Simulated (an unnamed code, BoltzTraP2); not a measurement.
**Strain and the band edges of CsLiBr2 (invented, alpha-NaFeO2 type)**

Wanted: volume and shear deformation potentials of CsLiBr2 (invented, alpha-NaFeO2 type), with elastic constants from the same runs. The cell was relaxed beforehand at this level; its volume lies 3.3 % under that of the starting entry.

Program: the unnamed code. Level of theory: DFT PBEsol, scalar-relativistic, plane waves, PAW. Results are calculated unless marked as measured.

### Step 1. Starting point

Symmetry: R-3m, No. 166, trigonal system. Conventional cell: a = 4.304 Å, b = 4.304 Å, c = 23.137 Å, α = 90.00°, β = 90.00°, γ = 120.00°. Nearest to Li lie 6 Br at 2.86 Å. Nearest to Cs lie 6 Br at 3.48 Å. Nearest to Br lie 3 Li at 2.86 Å and 3 Cs at 3.48 Å. Farther neighbours and most contacts between anions are not listed.

Structure file:

```cif
data_structure
_symmetry_space_group_name_H-M 'P 1'
_symmetry_Int_Tables_number 1
_cell_length_a 8.1029
_cell_length_b 8.1029
_cell_length_c 8.1029
_cell_angle_alpha 30.804
_cell_angle_beta 30.804
_cell_angle_gamma 30.804
_cell_volume 123.74
loop_
_atom_site_label
_atom_site_type_symbol
_atom_site_fract_x
_atom_site_fract_y
_atom_site_fract_z
_atom_site_occupancy
Li1 Li 0.00000 0.00000 0.00000 1
Cs2 Cs 0.50000 0.50000 0.50000 1
Br3 Br 0.27185 0.27185 0.27185 1
Br4 Br 0.72815 0.72815 0.72815 1
```

### Step 2. Tight relaxation

The runs that follow take small differences, which need a base closer to rest than an ordinary relaxation gives.

Input file input.yaml:

```yaml
crystal:
  lattice:
    - [2.1520884831, 1.2425086897, 7.7124671245]
    - [-2.1520884831, 1.2425086897, 7.7124671245]
    - [0.0, -2.4850179054, 7.7124670397]
  atoms:
    - { symbol: Li, position: [1.0, 0.0, 0.0] }
    - { symbol: Cs, position: [0.5, 0.5, 0.5] }
    - { symbol: Br, position: [0.2718510784, 0.2718510784, 0.2718510784] }
    - { symbol: Br, position: [0.7281489216, 0.7281489216, 0.7281489216] }
kpoints:
  mp_grid: { grid: [6, 6, 6] }
hamiltonian:
  xc: pbesol
scf:
  occupations: { method: fixed }
output:
  forces: true
  stress: true
  eigenvalues: true
relax:
  adjacent_minimum: "off"
  f_tol: 0.001
  max_steps: 60
  cell: { stress_tol: 0.01 }
```

On the command line:

```sh
$ dft run input.yaml --threads 2 --pin off --max-ram 5120MiB --backend cpu --events-out ev --progress --plain --runs-dir out
```

Numbers of over 12 decimals in the logs are rounded to 6 here.

What it wrote:

```text
[...]
cell:  # Å, volume = 123.8200 Å³
    - [2.152338, 1.242653, 7.715772]
    - [-2.152338, 1.242653, 7.715772]
    - [0, -2.485306, 7.715772]
  atoms:
    - { symbol: Li, position: [1.0, 0.0, 0.0] }
    - { symbol: Cs, position: [0.5, 0.5, 0.5] }
    - { symbol: Br, position: [0.271846, 0.271846, 0.271846] }
    - { symbol: Br, position: [0.728154, 0.728154, 0.728154] }
[key lines of the parts left out:]
SCF converged after 5 iterations
Free energy (F): -11268.048535 eV
Fermi energy:    2.560926 eV
P = ⅓ Tr σ = 0.0045 GPa (0.045 kbar)
```

The job ended after 6.3 s (2 threads of Arm Neoverse V2, shared host; peak memory 0.41 GiB).

Little changed from the start: no atom moved by 0.005 Å and no cell edge by 0.1 %.

Numbers from this step:

```yaml
free_energy: -11268.0485 eV
pressure: 0.004488 GPa
energy_per_atom: -2817.0121 eV
volume_per_atom: 30.96 Å³
vbm_k: 0, 0, 0
cbm_k: 0, 0, 0
gap_on_the_ground_state_mesh: 3.875 eV
direct_gap_on_the_ground_state_mesh: 3.875 eV
```

### Step 3. Curvature at the band edges

Central differences along 13 directions give the curvature at each extremum. Two step lengths are used, which the caption names.

Input file input.yaml:

```yaml
crystal:
  lattice:
    - [2.1523379732, 1.2426527327, 7.7157717034]
    - [-2.1523379732, 1.2426527327, 7.7157717034]
    - [0.0, -2.4853059919, 7.7157716186]
  atoms:
    - { symbol: Li, position: [1.0, 0.0, 0.0] }
    - { symbol: Cs, position: [0.5, 0.5, 0.5] }
    - { symbol: Br, position: [0.2718455737, 0.2718455737, 0.2718455737] }
    - { symbol: Br, position: [0.7281544263, 0.7281544263, 0.7281544263] }
kpoints:
  mp_grid: { grid: [6, 6, 6] }
hamiltonian:
  xc: pbesol
scf:
  occupations: { method: gaussian, width: 0.01 }
  n_extra_bands: 10
output:
  eigenvalues: true
  eigenstates:
    kpoints:
      - [0.0, 0.0, 0.0]
      - [0.002740442, -0.002740442, 0.0]
      - [0.001582195, 0.001582195, -0.00316439]
      - [0.009824026, 0.009824026, 0.009824026]
      - [0.003056566, -0.000819004, -0.002237562]
      - [0.000819004, -0.003056566, 0.002237562]
      - [0.00888442, 0.00500885, 0.006946635]
      - [-0.00500885, -0.00888442, -0.006946635]
      [... 204 more points cut here ...]
checkpoint:
  read: start.run
  write: ck
  compress: false
  write_wavefunctions: false
  write_every: 100000
```

What it wrote:

```text
Warning: checkpoint.read: basis.xc_grid differs: saved 2, current 1 (points along each axis for each point of the dense box; where the key is left out runs that use forces, runs that use the stress, dielectric runs by a finite field, finite-displacement phonons, runs of phonons.displacement_patterns under a GGA or a meta-GGA, phonons by method: dfpt, dielectric runs by the response, runs on support functions, runs on [...]
[...]
--- Band table (eV; the first three rows and the last of 32) ---
  k-point 0: bands = [... 9 lower, 2.0206, 2.3665, 2.3665, 2.5609, 6.4363, 7.9498, 8.2679, 9.1825, ... 6 higher]
  k-point 1: bands = [... 9 lower, 1.8617, 1.9619, 2.3762, 2.4051, 7.1321, 8.1378, 8.5744, 9.3742, ... 6 higher]
  k-point 2: bands = [... 9 lower, 1.6039, 1.6356, 2.2814, 2.3517, 7.3609, 8.4061, 9.5832, 9.7510, ... 6 higher]
  k-point 31: bands = [... 9 lower, 2.1281, 2.1281, 2.2537, 2.2537, 7.1240, 7.7650, 8.2456, 9.3460, ... 6 higher]
[key lines of the parts left out:]
SCF converged after 2 iterations
Free energy (F): -11268.048595 eV
Fermi energy:    4.498638 eV
```

Run time: 11 s. Hardware: 2 threads; peak memory 0.53 GiB; 22 s of CPU time.

This step gave:

```
free energy                     : -11268.0486 eV
gap                             : 3.875 eV
least direct gap at the extrema : 3.875 eV
```

Principal masses from central differences at 0.008 and 0.03 1/Å; none where several bands meet, where no mass tensor could be fitted or where the gap at the point is too small for a parabola. Band extrema:

| band | point | k1 | k2 | k3 | valleys in the zone | degeneracy | E - E_VBM (eV) | direct gap there (eV) | m1 (m_e) | m2 (m_e) | m3 (m_e) | DOS mass of one valley (m_e) | conductivity mass (m_e) | non-parabolicity (1/eV) |
| --- | --- | --- | --- | --- | --- | --- | --- | --- | --- | --- | --- | --- | --- | --- |
| conduction | Γ | 0 | 0 | 0 | 1 | 1 | 3.875 | 3.875 | 0.362 | 0.362 | 0.367 | 0.364 | 0.364 | - |
| conduction | F | 0 | -0.5 | -0.5 | 3 | 1 | 4.324 | 4.762 | 0.378 | 0.649 | 1.65 | 0.739 | 0.626 | - |
| valence | Γ | 0 | 0 | 0 | 1 | 1 | 0 | 3.875 | 0.458 | 1.52 | 1.52 | 1.02 | 0.857 | - |
| valence | (0.25,0.38,0.63) | 0.2473 | 0.3808 | -0.3679 | 12 | 1 | -0.1112 | 5.117 | 0.621 | 2.04 | 4.39 | 1.77 | 1.29 | - |

The refined gap is 3.875 eV, within a few meV of the value on the ground-state mesh. Spin–orbit coupling is left out, and with these heavy atoms it can move the edges and change the masses.

### Step 4. Strained cell: uniform, +0.5 %

Uniform scaling of the cell gives the volume potentials and the stiffness against it.

The cell differs from the one that the last finished run ended in (a 8.106 → 8.147 Å, b 8.106 → 8.147 Å, c 8.106 → 8.147 Å).

Input file input.yaml:

```yaml
crystal:
  lattice:
    - [2.163099663, 1.2488659964, 7.7543505619]
    - [-2.163099663, 1.2488659964, 7.7543505619]
    - [0.0, -2.4977325218, 7.7543504767]
  atoms:
    - { symbol: Li, position: [1.0, 0.0, 0.0] }
    - { symbol: Cs, position: [0.5, 0.5, 0.5] }
    - { symbol: Br, position: [0.2718455737, 0.2718455737, 0.2718455737] }
    - { symbol: Br, position: [0.7281544263, 0.7281544263, 0.7281544263] }
kpoints:
  mp_grid: { grid: [6, 6, 6] }
hamiltonian:
  xc: pbesol
scf:
  occupations: { method: gaussian, width: 0.01 }
  n_extra_bands: 7
output:
  forces: true
  stress: true
  eigenvalues: true
  eigenstates:
    kpoints:
      - [0.0, 0.0, 0.0]
      - [0.0, 0.5, 0.5]
      - [0.5, 0.0, 0.5]
      - [0.5, 0.5, 0.0]
      - [0.0, 0.0, 0.0]
  write_potential: true
  volumetric_format: npy
relax:
  adjacent_minimum: "off"
  f_tol: 0.002
  max_steps: 30
```

What it wrote:

```text
[...]
--- Relaxed structure (3 steps of the walk, 3 accepted, 0 SCFs on fresh bases) ---
  F+E_penalty+E_count = -11268.04699426 eV   max|allowed force component| = 2.480e-5 eV/Å
  atoms:
    - { symbol: Li, position: [1.0, 5.551115123125783e-17, 5.551115123125783e-17] }
    - { symbol: Cs, position: [0.500000, 0.500000, 0.5] }
    - { symbol: Br, position: [0.271671, 0.271671, 0.271671] }
    - { symbol: Br, position: [0.728329, 0.728329, 0.728329] }
[key lines of the parts left out:]
SCF converged after 4 iterations
Free energy (F): -11268.046994 eV
Fermi energy:    4.351653 eV
P = ⅓ Tr σ = -0.2647 GPa (-2.647 kbar)
```

Wall time 7.3 s (2 threads); peak memory 0.41 GiB.

No atom moved by 0.005 Å in the relaxation.

From the run's Fermi level; bands 1 to 13 are filled. Levels at the listed points:

```
 k1   k2   k3  band 11 (eV)  band 12 (eV)  band 13 (eV)  band 14 (eV)  band 15 (eV)  band 16 (eV)
  0    0    0        -2.109        -2.109        -1.929         1.929         3.462         3.781
  0  0.5  0.5        -2.621        -2.425        -2.347         2.432         4.433           4.5
0.5    0  0.5        -2.621        -2.425        -2.347         2.432         4.433           4.5
0.5  0.5    0        -2.621        -2.425        -2.347         2.432         4.433           4.5
  0    0    0        -2.109        -2.109        -1.929         1.929         3.462         3.781
```

The pressure is -0.26 GPa.

### Step 5. Strained cell: uniform, -0.5 %

The same strain reversed: the difference of the two runs gives the linear term.

The cell differs from the one that the last finished run ended in (a 8.147 → 8.066 Å, b 8.147 → 8.066 Å, c 8.147 → 8.066 Å).

input.yaml: that of step 4 with these lines changed.

```diff
@@ -2,5 +2,5 @@
   lattice:
-    - [2.163099663, 1.2488659964, 7.7543505619]
-    - [-2.163099663, 1.2488659964, 7.7543505619]
-    - [0.0, -2.4977325218, 7.7543504767]
+    - [2.1415762833, 1.2364394691, 7.6771928448]
+    - [-2.1415762833, 1.2364394691, 7.6771928448]
+    - [0.0, -2.4728794619, 7.6771927605]
   atoms:
```

What it wrote:

```text
[...]
Crystal: 4 atoms, lattice volume = 121.972 Å³
Basis set: ecut = 420 eV, 2371 PW (Γ), FFT grids on a1−a2, a2, −a2+a3, exchange–correlation on 60×108×60 points (8 copies of the dense FFT grid, shifted against one another)
Bands: 20, of which v1, the nominal top of the filled ones, is band 13 counted from 1 (12 counted from 0)
Symmetry: 12 space group operations
[...]
--- Relaxed structure (3 steps of the walk, 3 accepted, 0 SCFs on fresh bases) ---
  F+E_penalty+E_count = -11268.04683313 eV   max|allowed force component| = 2.758e-5 eV/Å
  atoms:
    - { symbol: Li, position: [1.0, -5.551115123125783e-17, 0.0] }
    - { symbol: Cs, position: [0.5, 0.5, 0.500000] }
    - { symbol: Br, position: [0.272030, 0.272030, 0.272030] }
    - { symbol: Br, position: [0.727970, 0.727970, 0.727970] }
[key lines of the parts left out:]
SCF converged after 4 iterations
Free energy (F): -11268.046833 eV
Fermi energy:    4.649103 eV
P = ⅓ Tr σ = 0.2949 GPa (2.949 kbar)
```

Wall time 7.7 s (2 threads); peak memory 0.41 GiB; 15 s of CPU time.

Hardly anything moved in the relaxation; the energy changed by under 0.2 meV an atom.

From the run's Fermi level; bands 1 to 13 are filled. Levels at the listed points:

```
 k1   k2   k3  band 11 (eV)  band 12 (eV)  band 13 (eV)  band 14 (eV)  band 15 (eV)  band 16 (eV)
  0    0    0        -2.156        -2.156        -1.946         1.946          3.44         3.756
  0  0.5  0.5        -2.694        -2.473        -2.405         2.338         4.443         4.526
0.5    0  0.5        -2.694        -2.473        -2.405         2.338         4.443         4.526
0.5  0.5    0        -2.694        -2.473        -2.405         2.338         4.443         4.526
  0    0    0        -2.156        -2.156        -1.946         1.946          3.44         3.756
```

The pressure is 0.29 GPa.

### Step 6. Strained cell: along x, +0.5 %

A stretch along x gives the potentials and stresses for that axis.

The cell differs from the one that the last finished run ended in (a 8.066 → 8.109 Å, b 8.066 → 8.109 Å, c 8.066 → 8.106 Å).

input.yaml: that of step 5 with these lines changed.

```diff
@@ -2,5 +2,5 @@
   lattice:
-    - [2.1415762833, 1.2364394691, 7.6771928448]
-    - [-2.1415762833, 1.2364394691, 7.6771928448]
-    - [0.0, -2.4728794619, 7.6771927605]
+    - [2.163099663, 1.2426527327, 7.7157717034]
+    - [-2.163099663, 1.2426527327, 7.7157717034]
+    - [0.0, -2.4853059919, 7.7157716186]
   atoms:
```

What it wrote:

```text
[...]
Crystal: 4 atoms, lattice volume = 124.439 Å³
Basis set: ecut = 420 eV, 2435 PW (Γ), FFT grids on a1−a2, a2, −a2+a3, exchange–correlation on 60×120×60 points (8 copies of the dense FFT grid, shifted against one another)
Bands: 20, of which v1, the nominal top of the filled ones, is band 13 counted from 1 (12 counted from 0)
Symmetry: 4 space group operations
[...]
--- Relaxed structure (4 steps of the walk, 4 accepted, 0 SCFs on fresh bases) ---
  F+E_penalty+E_count = -11268.04837168 eV   max|allowed force component| = 4.705e-5 eV/Å
  atoms:
    - { symbol: Li, position: [1.0, 0.0, 0.0] }
    - { symbol: Cs, position: [0.500000, 0.500000, 0.500000] }
    - { symbol: Br, position: [0.270948, 0.270948, 0.273547] }
    - { symbol: Br, position: [0.729052, 0.729052, 0.726453] }
[key lines of the parts left out:]
SCF converged after 3 iterations
Free energy (F): -11268.048372 eV
Fermi energy:    4.452810 eV
P = ⅓ Tr σ = -0.0751 GPa (-0.751 kbar)
```

Elapsed: 18 s, on 2 threads; peak memory 0.47 GiB; 35 s of CPU time.

Relaxation path:

| step | energy less that of the first step (eV) | largest force component (eV/Å) |
| --- | --- | --- |
| 1 | 0.0000 | 0.0084 |
| 2 | 0.0000 | 0.0030 |
| 3 | -0.0001 | 0.0020 |
| 4 | -0.0001 | 0.0000 |

Forces are held to the 4 operations that the run works with; a distortion that breaks them can't arise in this run.

Final coordinates:

```cif
data_structure
_symmetry_space_group_name_H-M 'P 1'
_symmetry_Int_Tables_number 1
_cell_length_a 8.1090
_cell_length_b 8.1090
_cell_length_c 8.1062
_cell_angle_alpha 30.829
_cell_angle_beta 30.829
_cell_angle_gamma 30.942
_cell_volume 124.44
loop_
_atom_site_label
_atom_site_type_symbol
_atom_site_fract_x
_atom_site_fract_y
_atom_site_fract_z
_atom_site_occupancy
Li1 Li 0.00000 0.00000 0.00000 1
Cs2 Cs 0.50000 0.50000 0.50000 1
Br3 Br 0.27095 0.27095 0.27355 1
Br4 Br 0.72905 0.72905 0.72645 1
```

From the run's Fermi level; bands 1 to 13 are filled. Levels at the listed points:

| k1 | k2 | k3 | band 11 (eV) | band 12 (eV) | band 13 (eV) | band 14 (eV) | band 15 (eV) | band 16 (eV) |
| --- | --- | --- | --- | --- | --- | --- | --- | --- |
| 0 | 0 | 0 | -2.134 | -2.131 | -1.936 | 1.936 | 3.457 | 3.766 |
| 0 | 0.5 | 0.5 | -2.645 | -2.437 | -2.368 | 2.405 | 4.436 | 4.503 |
| 0.5 | 0 | 0.5 | -2.645 | -2.437 | -2.368 | 2.405 | 4.436 | 4.503 |
| 0.5 | 0.5 | 0 | -2.647 | -2.446 | -2.381 | 2.403 | 4.429 | 4.502 |
| 0 | 0 | 0 | -2.134 | -2.131 | -1.936 | 1.936 | 3.457 | 3.766 |

### Step 7. Strained cell: along x, -0.5 %

The same strain reversed: the difference of the two runs gives the linear term.

The cell differs from the one that the last finished run ended in (γ 30.9 → 30.6°; other edges change by under 0.2 %).

input.yaml: that of step 6 with these lines changed.

```diff
@@ -2,4 +2,4 @@
   lattice:
-    - [2.163099663, 1.2426527327, 7.7157717034]
-    - [-2.163099663, 1.2426527327, 7.7157717034]
+    - [2.1415762833, 1.2426527327, 7.7157717034]
+    - [-2.1415762833, 1.2426527327, 7.7157717034]
     - [0.0, -2.4853059919, 7.7157716186]
```

What it wrote:

```text
[...]
Crystal: 4 atoms, lattice volume = 123.201 Å³
Basis set: ecut = 420 eV, 2419 PW (Γ), FFT grids on a1−a2, a2, −a2+a3, exchange–correlation on 60×120×60 points (8 copies of the dense FFT grid, shifted against one another)
Bands: 20, of which v1, the nominal top of the filled ones, is band 13 counted from 1 (12 counted from 0)
Symmetry: 4 space group operations
[...]
--- Relaxed structure (3 steps of the walk, 3 accepted, 0 SCFs on fresh bases) ---
  F+E_penalty+E_count = -11268.04833887 eV   max|allowed force component| = 1.090e-3 eV/Å
  atoms:
    - { symbol: Li, position: [1.0, -5.551115123125783e-17, 0.0] }
    - { symbol: Cs, position: [0.500000, 0.500000, 0.500000] }
    - { symbol: Br, position: [0.272756, 0.272756, 0.270120] }
    - { symbol: Br, position: [0.727244, 0.727244, 0.729880] }
[key lines of the parts left out:]
SCF converged after 4 iterations
Free energy (F): -11268.048339 eV
Fermi energy:    4.544823 eV
P = ⅓ Tr σ = 0.0867 GPa (0.867 kbar)
```

It took 14 s on 2 threads; peak memory 0.46 GiB; 28 s of CPU time.

Relaxation path:

```csv
step,energy less that of the first step (eV),largest force component (eV/Å)
1,0.0000,0.0085
2,-0.0001,0.0028
3,-0.0001,0.0011
```

Forces are held to the 4 operations that the run works with; a distortion that breaks them can't arise in this run.

The relaxed structure:

```xyz
4
Lattice="2.1416 1.2427 7.7158 -2.1416 1.2427 7.7158 0.0000 -2.4853 7.7158" Properties=species:S:1:pos:R:3 pbc="T T T"
Li    2.1416    1.2427    7.7158
Cs    0.0000    0.0000   11.5737
Br    0.0000    0.0065    6.2932
Br    0.0000   -0.0066   16.8541
```

From the run's Fermi level; bands 1 to 13 are filled. Levels at the listed points:

| k1 | k2 | k3 | band 11 (eV) | band 12 (eV) | band 13 (eV) | band 14 (eV) | band 15 (eV) | band 16 (eV) |
| --- | --- | --- | --- | --- | --- | --- | --- | --- |
| 0 | 0 | 0 | -2.133 | -2.131 | -1.939 | 1.939 | 3.446 | 3.773 |
| 0 | 0.5 | 0.5 | -2.669 | -2.46 | -2.384 | 2.367 | 4.441 | 4.522 |
| 0.5 | 0 | 0.5 | -2.669 | -2.46 | -2.384 | 2.367 | 4.441 | 4.522 |
| 0.5 | 0.5 | 0 | -2.667 | -2.451 | -2.37 | 2.369 | 4.449 | 4.524 |
| 0 | 0 | 0 | -2.133 | -2.131 | -1.939 | 1.939 | 3.446 | 3.773 |

### Step 8. Strained cell: along z, +0.5 %

A stretch along z gives the potentials and stresses for that axis.

The cell differs from the one that the last finished run ended in (a 8.103 → 8.143 Å, b 8.103 → 8.143 Å, c 8.106 → 8.143 Å).

input.yaml: that of step 7 with these lines changed.

```diff
@@ -2,5 +2,5 @@
   lattice:
-    - [2.1415762833, 1.2426527327, 7.7157717034]
-    - [-2.1415762833, 1.2426527327, 7.7157717034]
-    - [0.0, -2.4853059919, 7.7157716186]
+    - [2.1523379732, 1.2426527327, 7.7543505619]
+    - [-2.1523379732, 1.2426527327, 7.7543505619]
+    - [0.0, -2.4853059919, 7.7543504767]
   atoms:
```

What it wrote:

```text
[...]
Crystal: 4 atoms, lattice volume = 124.439 Å³
Basis set: ecut = 420 eV, 2431 PW (Γ), FFT grids on a1−a2, a2, −a2+a3, exchange–correlation on 60×120×60 points (8 copies of the dense FFT grid, shifted against one another)
Bands: 20, of which v1, the nominal top of the filled ones, is band 13 counted from 1 (12 counted from 0)
Symmetry: 12 space group operations
[...]
--- Relaxed structure (3 steps of the walk, 3 accepted, 0 SCFs on fresh bases) ---
  F+E_penalty+E_count = -11268.04814792 eV   max|allowed force component| = 1.546e-5 eV/Å
  atoms:
    - { symbol: Li, position: [1.0, 5.551115123125783e-17, 0.0] }
    - { symbol: Cs, position: [0.5, 0.5, 0.5] }
    - { symbol: Br, position: [0.271749, 0.271749, 0.271749] }
    - { symbol: Br, position: [0.728251, 0.728251, 0.728251] }
[key lines of the parts left out:]
SCF converged after 4 iterations
Free energy (F): -11268.048148 eV
Fermi energy:    4.442240 eV
P = ⅓ Tr σ = -0.1126 GPa (-1.126 kbar)
```

It took 7.5 s on 2 threads; peak memory 0.41 GiB; 15 s of CPU time.

From the run's Fermi level; bands 1 to 13 are filled. Levels at the listed points:

```
 k1   k2   k3  band 11 (eV)  band 12 (eV)  band 13 (eV)  band 14 (eV)  band 15 (eV)  band 16 (eV)
  0    0    0        -2.108        -2.108        -1.932         1.932         3.452         3.789
  0  0.5  0.5        -2.642        -2.441        -2.354         2.396         4.444         4.521
0.5    0  0.5        -2.642        -2.441        -2.354         2.396         4.444         4.521
0.5  0.5    0        -2.642        -2.441        -2.354         2.396         4.444         4.521
  0    0    0        -2.108        -2.108        -1.932         1.932         3.452         3.789
```

(Continued in part 2 of 2.)

[Launcher and loader lines and one remark on files are left out of these logs.]

[Logs are printed without paths, hosts, clocks, repeated set-up lines and the standing remarks that a program may print on its own settings, such as how far it seeks lower states.]

[Hosts, paths, dates, database ids (printed as entryN), source tags and the programs' standing remarks are cut or masked in the printed files.]
